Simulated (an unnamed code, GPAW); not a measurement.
## butane-1,4-diamine between two Ag chains: current against bias, fitted and tested on a withheld row

System: butane-1,4-diamine between two Ag chains, 14 Ag, 2 N, 12 H and 4 C in the cell. Cell as run: a = 9.275, b = 9.000, c = 44.520 Å, angles 90.0, 90.0, 90.0°, 32 atoms.

Method: unnamed-code plane waves; relaxation of the junction with the lead ends held; PAW set soft_1; GPAW LCAO, PAW setups; Landauer transmission from Green's functions with principal layers (ASE), zero bias (GPAW 26.7.0). Settings shared by all rows: DZP basis, PBE, grid spacing 0.18 Å, smearing width 0.1 eV, energies (-2, 2, 0.025) eV, broadening 0.0001 eV, 1×1×2 SCF mesh, 11 k-points along the leads, period 10.64 Å, temperature 300 K. Semilocal functionals put molecular levels too near the Fermi level, so such conductances usually come out too high, and chain electrodes have a sharper density of states than real ones. The currents use the zero-bias T(E) throughout, which holds only while the bias is small against the distance to the nearest feature.

Current through one cell, from the zero-bias transmission. not self-consistent under bias; the bias window is split evenly.

The table, with one value held back:

```
bias (V)  current (μA)
     0.1        0.0113
     0.2        0.0224
     0.5             ?
       1        0.1060
     1.5        0.1589
       2        0.2266
```

**Question.** What current should the row at bias = 0.5 V hold? Fit a suitable law to the other rows.

**Law.** With a transmission fixed at zero bias and a window split evenly, the current is odd in the bias: the first term is the conductance and the next ones follow the change of the transmission across the window. In symbols, I = c1 V + c3 V³ + c5 V⁵, with current in μA.

**Fit.** Least squares on 5 rows gives c1 = 0.11007, c3 = -0.0053361 and c5 = 0.0015366.

```csv
bias (V),computed,fit,computed − fit
0.1,0.0113,0.01100,0.00030
0.2,0.0224,0.02197,0.00043
1,0.1060,0.10627,-0.00027
1.5,0.1589,0.15876,0.00014
2,0.2266,0.22662,-0.00002
```

In this fit the linear term is a conductance of 0.00142 G₀ (G₀ = 77.48 μS).

**Prediction.** At bias = 0.5 V the law predicts 0.05442 μA. The computed value is 0.0551 μA, 0.00068 above the prediction (1.3 % of it). The row lies between fitted rows, so this is an interpolation. The miss is 2.5 times the rms residual of the fit, 0.00027.

Measured cost: 4 min on 1 thread of Arm Neoverse V1, shared host (GPAW, transmission, PBE, LCAO, Ag7H6C2N, 32 atoms, k-mesh 1×1×2, basis dzp, transverse mesh 1×1).

[Logs are printed without paths, hosts, clocks, repeated set-up lines and the standing remarks that a program may print on its own settings, such as how far it seeks lower states.]

[Hosts, paths, dates, database ids (printed as entryN), source tags and the programs' standing remarks are cut or masked in the printed files.]
